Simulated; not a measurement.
# I(V) of Au(111) / 5.5 Å vacuum / Cd(0001), part 2 of 2

Do two unlike metals across vacuum rectify? Test case: Au(111) / 5.5 Å vacuum / Cd(0001).

unnamed code; plane-wave DFT, LDA, PAW files; density and current solved under bias between two reservoirs (Landauer), atoms on ideal sites; PAW set soft_1 (the session's first sound run).

So far. Step 2 (The bias sweep): The biased cycles converged, and the potential of a lead differs from one period to the next by at most 215 meV, more than the few hundredths of an eV wanted.

## 4. The same junction, with changed settings: kpoints.mp_grid.shift = [0.5, 0.5, 0.0]

The run is repeated with changed settings as a check of sensitivity.

This step: plane-wave DFT, LDA, PAW files; density and current solved under bias between two reservoirs (Landauer), atoms on ideal sites; changed: kpoints.mp_grid.shift = [0.5, 0.5, 0.0]; PAW set soft_1.

input.yaml

```yaml
crystal:
  lattice:
    - [2.8837582304, 0.0, 0.0]
    - [-1.4418791152, 2.4974078859, 0.0]
    - [0.0, 0.0, 67.0230762642]
  atoms:
    - { symbol: Au, position: [0.0, 0.0, 0.10444164] }
    - { symbol: Au, position: [0.3333333333, 0.6666666667, 0.1395725063] }
    - { symbol: Au, position: [0.6666666667, 0.3333333333, 0.1747033727] }
    - { symbol: Au, position: [0.0, 0.0, 0.209834239] }
    - { symbol: Au, position: [0.3333333333, 0.6666666667, 0.2449651054] }
    - { symbol: Au, position: [0.6666666667, 0.3333333333, 0.2800959718] }
    - { symbol: Au, position: [0.0, 0.0, 0.3152268381] }
    - { symbol: Au, position: [0.3333333333, 0.6666666667, 0.3503577045] }
    - { symbol: Au, position: [0.6666666667, 0.3333333333, 0.3854885708] }
    - { symbol: Au, position: [0.0, 0.0, 0.4206194372] }
    - { symbol: Au, position: [0.3333333333, 0.6666666667, 0.4557503036] }
    - { symbol: Cd, position: [0.3333333333, 0.6666666667, 0.5378115921] }
    - { symbol: Cd, position: [0.6666666667, 0.3333333333, 0.5825299381] }
    - { symbol: Cd, position: [0.3333333333, 0.6666666667, 0.6272482841] }
    - { symbol: Cd, position: [0.6666666667, 0.3333333333, 0.6719666301] }
    - { symbol: Cd, position: [0.3333333333, 0.6666666667, 0.7166849761] }
    - { symbol: Cd, position: [0.6666666667, 0.3333333333, 0.7614033221] }
    - { symbol: Cd, position: [0.3333333333, 0.6666666667, 0.8061216681] }
    - { symbol: Cd, position: [0.6666666667, 0.3333333333, 0.8508400141] }
    - { symbol: Cd, position: [0.3333333333, 0.6666666667, 0.89555836] }
kpoints:
  mp_grid: { grid: [8, 8, 1], shift: [0.5, 0.5, 0.0] }
hamiltonian:
  xc: lda
  pseudopotentials: { kind: paw, paw: { folder: soft_1 }, xc_functional: pbe }
scf:
  occupations: { method: fermi_dirac, width: 0.1 }
  max_iter: 80
output:
  current_voltage:
    leads: [[4, 5], [14, 16]]
    bias: [0.5, -0.5, 1.0, -1.0]
    kmesh: [18, 18]
    de: 0.036
    electrode_ends: [10, 11]
  write_potential: true
  write_density: true
  volumetric_format: npy
```

Started as:

```
$ dft run input.yaml --threads 4 --pin off --max-ram 15360MiB --backend cpu --events-out ev --progress --plain --runs-dir out
```

Numbers of over 12 decimals in the logs are rounded to 6 here.

The program printed:

```text
Warning: crystal.symmetry: narrowed to the stabiliser of the k-point mesh — unitary ops 6 → 2; excluded 4 operations that carry a point of the 8×8×1 mesh (shift [0.5, 0.5, 0]) off the mesh (the run samples exactly the mesh kpoints.mp_grid names, as under crystal.symmetry.detect: false, and its converged state has the mesh's symmetry, not the crystal's; ε∞, the Born charges and the force constants of a linear response (`dielectric:` by the response, `phonons.method: dfpt`) are averaged over those of the crystal's operations that the state keeps within a tolerance, where `mesh_tensors`, `unaveraged_element` or `gamma_mean_max_change_ev_ang2` stands beside them; [rest of the remark cut]
[...]
Crystal: 20 atoms, lattice volume = 482.695 Å³
Basis set: ecut = 420 eV, 9415 PW (Γ)
Bands: 234, of which v1, the nominal top of the filled ones, is band 195 counted from 1 (194 counted from 0)
Symmetry: 2 space group operations
k-points: 20 of 64 (time reversal used)
[...]
SCF iter   1: F=—  HF=-214595.340436 eV  |F-HF|=—  |Δ(HF+E_count)|=         —  Δρ=5.35e-2  dr2=1.75e1  ethr=3.10e-3  ⟨swp⟩=6.0  Hψ=16679  notcnv=0  defer=209
[...]
SCF iter  10: F=-214590.318849 eV  HF=-214590.318849 eV  |F-HF|=1.12e-8  |Δ(HF+E_count)|=   8.38e-9  Δρ=2.44e-6  dr2=3.06e-8  ethr=2.57e-11  ⟨swp⟩=13.4  Hψ=21032  notcnv=0
SCF 1 converged in 10 iterations: F = -214590.318849 eV  dr2 = 3.06e-8
[...]
bias +0 V, iteration  1: dr2 7.30e-2 eV, mean Fermi level 12.5266 eV
bias +0 V, iteration  2: dr2 6.16e-3 eV, mean Fermi level 12.5250 eV
bias +0 V, iteration  3: dr2 3.06e-4 eV, mean Fermi level 12.5270 eV
bias +0 V, iteration  4: dr2 4.46e-5 eV, mean Fermi level 12.5273 eV
bias +0 V, iteration  5: dr2 3.10e-6 eV, mean Fermi level 12.5276 eV
bias +0 V, iteration  6: dr2 1.20e-7 eV, mean Fermi level 12.5277 eV
bias +0 V, iteration  7: dr2 9.55e-9 eV, mean Fermi level 12.5277 eV
bias +0.5 V, iteration  1: dr2 3.38e1 eV, mean Fermi level 12.5107 eV
bias +0.5 V, iteration  2: dr2 6.29e0 eV, mean Fermi level 12.5234 eV
bias +0.5 V, iteration  3: dr2 1.00e-1 eV, mean Fermi level 12.5319 eV
bias +0.5 V, iteration  4: dr2 4.29e-4 eV, mean Fermi level 12.5339 eV
bias +0.5 V, iteration  5: dr2 2.59e-5 eV, mean Fermi level 12.5341 eV
bias +0.5 V, iteration  6: dr2 1.12e-5 eV, mean Fermi level 12.5340 eV
bias +0.5 V, iteration  7: dr2 2.04e-7 eV, mean Fermi level 12.5341 eV
bias +0.5 V, iteration  8: dr2 4.81e-8 eV, mean Fermi level 12.5340 eV
bias -0.5 V, iteration  1: dr2 1.18e-3 eV, mean Fermi level 12.5225 eV
bias -0.5 V, iteration  2: dr2 6.29e-5 eV, mean Fermi level 12.5230 eV
bias -0.5 V, iteration  3: dr2 1.57e-5 eV, mean Fermi level 12.5234 eV
bias -0.5 V, iteration  4: dr2 3.26e-6 eV, mean Fermi level 12.5237 eV
bias -0.5 V, iteration  5: dr2 2.73e-7 eV, mean Fermi level 12.5238 eV
bias -0.5 V, iteration  6: dr2 8.25e-8 eV, mean Fermi level 12.5238 eV
bias +1 V, iteration  1: dr2 5.22e-3 eV, mean Fermi level 12.5317 eV
bias +1 V, iteration  2: dr2 3.34e-4 eV, mean Fermi level 12.5344 eV
bias +1 V, iteration  3: dr2 1.90e-5 eV, mean Fermi level 12.5351 eV
bias +1 V, iteration  4: dr2 1.24e-5 eV, mean Fermi level 12.5357 eV
bias +1 V, iteration  5: dr2 1.51e-7 eV, mean Fermi level 12.5355 eV
bias +1 V, iteration  6: dr2 4.91e-8 eV, mean Fermi level 12.5355 eV
bias -1 V, iteration  1: dr2 4.65e-3 eV, mean Fermi level 12.5195 eV
bias -1 V, iteration  2: dr2 3.88e-4 eV, mean Fermi level 12.5193 eV
bias -1 V, iteration  3: dr2 4.34e-5 eV, mean Fermi level 12.5197 eV
bias -1 V, iteration  4: dr2 1.27e-5 eV, mean Fermi level 12.5201 eV
bias -1 V, iteration  5: dr2 7.86e-7 eV, mean Fermi level 12.5200 eV
bias -1 V, iteration  6: dr2 2.66e-7 eV, mean Fermi level 12.5200 eV
bias -1 V, iteration  7: dr2 2.20e-8 eV, mean Fermi level 12.5201 eV
transmission: 299 of 2912 steps passed
transmission: 587 of 2912 steps passed
[...]
transmission: 3185 of 3185 steps passed
[...]
SCF converged after 10 iterations
Free energy (F): -214590.318849 eV
[...]
Internal energy: -214590.153491 eV  (E = F + TS)
E sigma→0 (E₀):  -214590.236170 eV
Entropy (-TS):   -0.165358 eV (-8.268 meV/atom)
Fermi energy:    12.514953 eV
[...]
--- Band table (eV; the first three rows and the last of 20) ---
  k-point 0: bands = [... 191 lower, 10.1253, 10.1829, 10.3272, 10.4259, 10.5407, 10.5764, 10.7521, 10.9969, ... 35 higher]
  k-point 1: bands = [... 191 lower, 10.3432, 10.5247, 10.5599, 10.6127, 11.0802, 11.4524, 11.7112, 12.2040, ... 35 higher]
  k-point 2: bands = [... 191 lower, 10.7278, 10.7545, 10.8200, 11.3260, 12.0801, 12.9207, 13.4838, 13.7955, ... 35 higher]
  k-point 19: bands = [... 191 lower, 11.9567, 12.0295, 12.1040, 12.3754, 13.0740, 13.4929, 13.4965, 13.6324, ... 35 higher]
--- Current–voltage curve ---
[...]
electrodes : end at 30.55 and 36.05 Å
  density    : 257 bands, filled at a thermal energy of 1.000e-1 eV; current at 300 K
[...]
-0.5    -6.4187e-7          -7.0998e-7           -6.4190e-7      7.5422e-18     -0.485          -6.33e-3          205.7   6
[...]
-1    -1.1828e-6          -1.0906e-6           -1.1828e-6      9.0396e-12     -0.971          -1.29e-2          194.1   7
  At 0 V the conductance is 1.4219e-6 S, 1.9744e13 S/m².
```

The job ended after 24 min (4 threads of Arm Neoverse V1, shared host; peak memory 3.7 GiB; 86 min of CPU time).

Numbers from this step:

```yaml
free_energy: -214590.3188 eV
energy_at_zero_smearing: -214590.2362 eV
fermi_energy: 12.51 eV
conductance_at_0_v: 1.97e13 S/m²
conductance_at_0_v_per_cell: 0.01835 G₀
current_at_0p5_v: 7.35e-7 A
voltage_drop_at_0p5_v: 0.4826 V
current_at_minus_0p5_v: -6.42e-7 A
voltage_drop_at_minus_0p5_v: -0.4847 V
current_at_1_v: 1.58e-6 A
voltage_drop_at_1_v: 0.9709 V
current_at_minus_1_v: -1.18e-6 A
voltage_drop_at_minus_1_v: -0.9713 V
i_v_at_the_lowest_positive_bias_per_cell: 0.01897 G₀
```

Cell area 7.202 Å². Table of current through one cell, I by bias:

```csv
bias (V),"current through one cell, I (μA)"
-1.000,-1.18
-0.500,-0.642
0.000,0
0.500,0.735
1.000,1.58
```

Curves for up to five of the biases; the window between the two Fermi levels is ±V/2. Table of transmission per spin, zone mean by energy, zero at the mean Fermi level; read off at these points:

```csv
energy (eV),0 V,0.5 V,-0.5 V,1 V,-1 V
-0.792,-,-,-,0.0120,0.00875
-0.684,-,-,-,0.0131,0.00951
-0.576,-,-,-,0.0140,0.0107
-0.468,-,0.0145,0.0123,0.0151,0.0119
-0.324,-,0.0160,0.0136,0.0168,0.0137
-0.216,0.0153,0.0159,0.0149,0.0180,0.0131
-0.108,0.0168,0.0174,0.0158,0.0191,0.0141
0.000,0.0182,0.0188,0.0164,0.0199,0.0149
0.108,0.0202,0.0203,0.0174,0.0204,0.0145
0.216,0.0212,0.0220,0.0187,0.0222,0.0159
0.324,-,0.024,0.0183,0.0244,0.0182
0.468,-,0.0259,0.0206,0.0272,0.0208
0.576,-,-,-,0.0295,0.0232
0.684,-,-,-,0.0314,0.0247
0.792,-,-,-,0.0306,0.0202
```

The open channels of the leads at 0 V, zone mean by energy, zero at the Fermi level:

```csv
energy (eV),channels left,channels right
-0.288,0.806,0.577
-0.252,0.806,0.614
-0.216,0.806,0.614
-0.180,0.806,0.651
-0.144,0.806,0.651
-0.108,0.806,0.577
-0.072,0.806,0.577
-0.036,0.806,0.577
0.000,0.806,0.577
0.036,0.806,0.577
0.072,0.806,0.577
0.108,0.806,0.577
0.144,0.806,0.577
0.180,0.806,0.577
0.216,0.806,0.559
0.252,0.787,0.540
0.288,0.806,0.540
```

Table of Hartree potential energy less that at 0 V, planar mean by z:

```csv
z (Å),0.5 V (eV),-0.5 V (eV),1 V (eV),-1 V (eV)
0,-0.00577,-0.00704,-0.00589,-0.00996
5,0.226,-0.230,0.451,-0.458
10,0.254,-0.250,0.503,-0.502
15,0.250,-0.249,0.497,-0.498
20,0.246,-0.243,0.491,-0.488
25,0.243,-0.242,0.489,-0.486
30,0.230,-0.229,0.472,-0.463
35,-0.221,0.223,-0.445,0.448
40,-0.238,0.242,-0.483,0.484
45,-0.238,0.243,-0.482,0.487
50,-0.239,0.242,-0.485,0.485
55,-0.242,0.243,-0.488,0.487
60,-0.240,0.244,-0.487,0.488
65,-0.101,0.0869,-0.194,0.178
```

With the changed settings the conductance at 0 V moves by -8.6 % from the earlier run's 2.2e13 S/m².

## 5. Results

| Item | Value |
| --- | --- |
| conductance at 0 V | 2.2e13 S/m² |
| current density at -1 V | -1.82e13 A/m² |
| current density at -0.5 V | -1.01e13 A/m² |
| current density at 0.5 V | 1.09e13 A/m² |
| current density at 1 V | 2.36e13 A/m² |
| voltage drop at 1 V | 0.980 V |

In words: The junction passes 2.4e13 A/m² at 1 V and has a conductance of 2.2e13 S/m² at 0 V. With 0.020 G0 per surface cell the junction is in the tunnelling regime. 98.0 % of the bias falls between the cuts in the two leads at 1 V, the rest at the reservoirs. From 0.5 to 1 V in size, I/V changes by a factor of 1.1 on the positive branch (near linear) and 0.91 on the negative one (near linear). At ±1 V the current is 1.3 times larger when the lower lead has the higher Fermi level, and the half mesh gives the same sense (1.4). The leads' potential fails to repeat by up to 215 meV, more than the few hundredths of an eV wanted. On every other k-point the current differs by up to 14 % (at -0.5 V), so the mesh isn't converged. Spin-orbit coupling is left out, which matters for Au. Cd(0001) is compressed by 3.2 % in plane to fit Au(111), at its own atomic volume.

[Logs are printed without paths, hosts, clocks, repeated set-up lines and the standing remarks that a program may print on its own settings, such as how far it seeks lower states.]

[Hosts, paths, dates, database ids (printed as entryN), source tags and the programs' standing remarks are cut or masked in the printed files.]
